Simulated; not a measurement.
# BeSi2 (built on the sites of a database entry of CaSi2): phonon inputs changed, part 2 of 2

Aim: a phonon run on BeSi2 (built on the sites of a database entry of CaSi2) at the usual settings, then tests of other inputs against it.

DFT PBEsol, scalar-relativistic, plane waves, PAW.

So far, highest frequency on the path or at a solved wavevector (cm⁻¹): step 3 (the dispersion) 496.

The structure was built from a prototype and need not be the compound's stable phase.

**4. Test: Raman on, field off**

The change under test: Raman on, field off. Against the base run the input also has no q mesh and a cap on SCF iterations.

Contents of input.yaml:

```yaml
crystal:
  lattice:
    - [2.7820321755, 0.0, 0.0]
    - [-1.3910160877, 2.4093105381, 0.0]
    - [0.0, 0.0, 5.5325386777]
  atoms:
    - { symbol: Be, position: [0.0, 0.0, 0.0] }
    - { symbol: Si, position: [0.3333333333, 0.6666666667, 0.3184987978] }
    - { symbol: Si, position: [0.6666666667, 0.3333333333, 0.6815012022] }
kpoints:
  mp_grid: { grid: [15, 15, 8] }
hamiltonian:
  xc: pbesol
scf:
  occupations: { method: methfessel_paxton, width: 0.15 }
  max_iter: 90
output:
  eigenvalues: true
phonons:
  method: dfpt
  raman: true
  dielectric: false
```

Run with:

```bash
$ dft run input.yaml --threads 4 --pin off --max-ram 7168MiB --backend cpu --events-out ev --progress --plain --runs-dir out
```

Numbers of over 12 decimals in the logs are rounded to 6 here.

The program printed:

```text
Error: invalid value for `phonons.raman`: set without dielectric: true under method: dfpt — Raman tensors are formed of the response to a field; remove raman, or set dielectric: true
```

The job ended after 0.03 s (4 threads of Arm Neoverse V1, shared host; peak memory 0.031 GiB).

The program refused the input before any cycle.

The program's message: “Error: invalid value for `phonons.raman`: set without dielectric: true under method: dfpt — Raman tensors are formed of the response to a field; remove raman, or set dielectric: true”

The fault put into the input: Raman tensors without the field response.

**5. Test: Methfessel-Paxton smearing 0.05 eV**

The change under test: Methfessel-Paxton smearing 0.05 eV. Smearing changes how the states near the Fermi level or the gap screen a displacement. Against the base run the input also has a 2×2×2 q mesh and a 16×16×8 k mesh.

input.yaml, the sections that differ from step 4:

```yaml
kpoints:
  mp_grid: { grid: [16, 16, 8] }
scf:
  occupations: { method: methfessel_paxton, width: 0.05 }
phonons:
  method: dfpt
  qmesh: [2, 2, 2]
  temperatures: { t_max: 1000, t_step: 50 }
  qpath:
    path:
      - [[0.0, 0.0, 0.0], [0.5, 0.0, 0.0], [0.33333333, 0.33333333, 0.0], [0.0, 0.0, 0.0], [0.0, 0.0, 0.5], [0.5, 0.0, 0.5], [0.33333333, 0.33333333, 0.5], [0.0, 0.0, 0.5]]
      - [[0.5, 0.0, 0.5], [0.5, 0.0, 0.0]]
      - [[0.33333333, 0.33333333, 0.5], [0.33333333, 0.33333333, 0.0]]
    npoints: 10
# crystal, hamiltonian, output: as in step 4
```

The program printed:

```text
[...]
Crystal: 3 atoms, lattice volume = 37.083 Å³
Basis set: ecut = 420 eV, 739 PW (Γ), exchange–correlation on 40×40×80 points (8 copies of the dense FFT grid, shifted against one another)
Bands: 9, of which v1, the nominal top of the filled ones, is band 5 counted from 1 (4 counted from 0)
Symmetry: 12 space group operations
k-points: 213 of 2048
[...]
SCF iter   1: F=—  HF=-1332.155166 eV  |F-HF|=—  |Δ(HF+E_count)|=         —  Δρ=2.26e-3  dr2=1.76e-3  ethr=1.77e-3  ⟨swp⟩=5.5  Hψ=15009  notcnv=0
[...]
SCF iter   8: F=-1332.154746 eV  HF=-1332.154746 eV  |F-HF|=9.09e-13  |Δ(HF+E_count)|=   1.15e-9  S|Δr|=    0.00e0  Δρ=9.68e-8  dr2=2.67e-12  ethr=1.00e-12  ⟨swp⟩=6.1  Hψ=10315  notcnv=0
SCF 1 converged in 8 iterations: F = -1332.154746 eV  dr2 = 2.67e-12
[...]
SCF iter   3: F=-1332.154746 eV  HF=-1332.154746 eV  |F-HF|=2.27e-12  |Δ(HF+E_count)|=  3.64e-12  S|Δr|=    0.00e0  Δρ=1.06e-7  dr2=4.07e-12  ethr=1.00e-12  ⟨swp⟩=1.2  Hψ=5141  notcnv=0
SCF 2 converged in 3 iterations: F = -1332.154746 eV  dr2 = 4.07e-12
[...]
SCF converged after 8 iterations
[...]
Free energy (F): -1332.154746 eV
[...]
Internal energy: -1332.154803 eV  (E = F + TS)
E sigma→0 (E₀):  -1332.154760 eV
Entropy (-TS):   0.000056 eV (0.019 meV/atom)
Fermi energy:    10.127676 eV
[...]
--- Band table (eV; the first three rows and the last of 213) ---
[...]
ASR residual: 1.123e-4 → 0.000e0 eV/Å²; symmetrization residual: 1.880e-8 eV/Å²
  ASR residual per site (eV/Å²): 1.12e-4 3.22e-5 3.22e-5
  Γ frequencies (cm⁻¹): 0.00 0.00 0.00 143.97 143.97 293.46 293.46 333.83 488.79
--- Phonons (arbitrary-q DFPT): 4 irreducible q on the 2×2×2 mesh ---
[...]
interpolated dispersion: 93 rows × 9 modes
[...]
```

It took 60 s on 4 threads; peak memory 0.77 GiB; 3.7 min of CPU time.

Numbers from this step:

```
sum-rule residual before enforcement                    : 1.12e-4 eV/Å²
lowest frequency on the path                            : -167.3 cm⁻¹
highest frequency on the path or at a solved wavevector : 488.8 cm⁻¹
highest optical mode at the zone centre (no LO-TO term) : 488.8 cm⁻¹
lowest optical zone-centre mode                         : 144.0 cm⁻¹
lowest mode on the q mesh (acoustic modes at Γ apart)   : -167.3 cm⁻¹
```

Frequencies (cm⁻¹) solved at each irreducible wavevector; negative means imaginary. Frequencies by wavevector, by row:

| q in reciprocal lattice units | star | mode 1 | mode 2 | mode 3 | mode 4 | mode 5 | mode 6 | mode 7 | mode 8 | mode 9 |
| --- | --- | --- | --- | --- | --- | --- | --- | --- | --- | --- |
| 0 0 0 | 1 | 0 | 0 | 0 | 144 | 144 | 293.5 | 293.5 | 333.8 | 488.8 |
| 0 0 -0.5 | 1 | 56.2 | 56.2 | 110.3 | 110.3 | 209.5 | 254.1 | 262.7 | 262.7 | 469.1 |
| 0 -0.5 0 | 3 | -167.3 | 85.3 | 101.3 | 219 | 225.7 | 232.1 | 280.4 | 339.9 | 470.7 |
| 0 -0.5 -0.5 | 3 | -157.9 | -62.8 | 128.3 | 139.5 | 173.5 | 227.5 | 314.9 | 346.8 | 454.3 |

Patterns of degenerate modes are one choice out of their space. Modes at Γ, with each element's share of the kinetic energy:

```
mode  frequency (cm⁻¹)  symmetry  Be %  Si %
   1               0.0  acoustic    14    86
   2               0.0  acoustic    14    86
   3               0.0  acoustic    14    86
   4             144.0        Eg     0   100
   5             144.0        Eg     0   100
   6             293.5        Eu    86    14
   7             293.5        Eu    86    14
   8             333.8       A1g     0   100
   9             488.8       A2u    86    14
```

With Methfessel-Paxton smearing 0.05 eV the modes at Γ move by up to 33.9 cm⁻¹.

**6. Outcome**

```json
{
 "highest optical mode at the zone centre (no LO-TO term), base": "493 cm⁻¹",
 "lowest optical zone-centre mode, base": "147 cm⁻¹",
 "highest optical mode at the zone centre (no LO-TO term), Methfessel-Paxton smearing 0.05 eV": "489 cm⁻¹",
 "lowest optical zone-centre mode, Methfessel-Paxton smearing 0.05 eV": "144 cm⁻¹"
}
```

**Reading.** With Raman on, field off the run was refused at the start: Raman tensors without the field response. With Methfessel-Paxton smearing 0.05 eV the modes at Γ move by up to 33.9 cm⁻¹. The base run itself has imaginary modes: it ran to its end, but the structure is not a minimum. The q mesh stands for a supercell only 8.3 Å across, so branches between the solved wavevectors are rough. With no gap, or one that is small against the smearing, the frequencies hang on the k mesh and the smearing, most of all near Kohn anomalies. A phonon run warned that its eigensolver left some bands unconverged in a pass. The starting cell was built on a prototype and not taken from a measurement, so the phase need not exist. These are harmonic frequencies at zero temperature: anharmonic shifts, linewidths and thermal expansion are left out.

[Logs are printed without paths, hosts, clocks, repeated set-up lines and the standing remarks that a program may print on its own settings, such as how far it seeks lower states.]

[Hosts, paths, dates, database ids (printed as entryN), source tags and the programs' standing remarks are cut or masked in the printed files.]
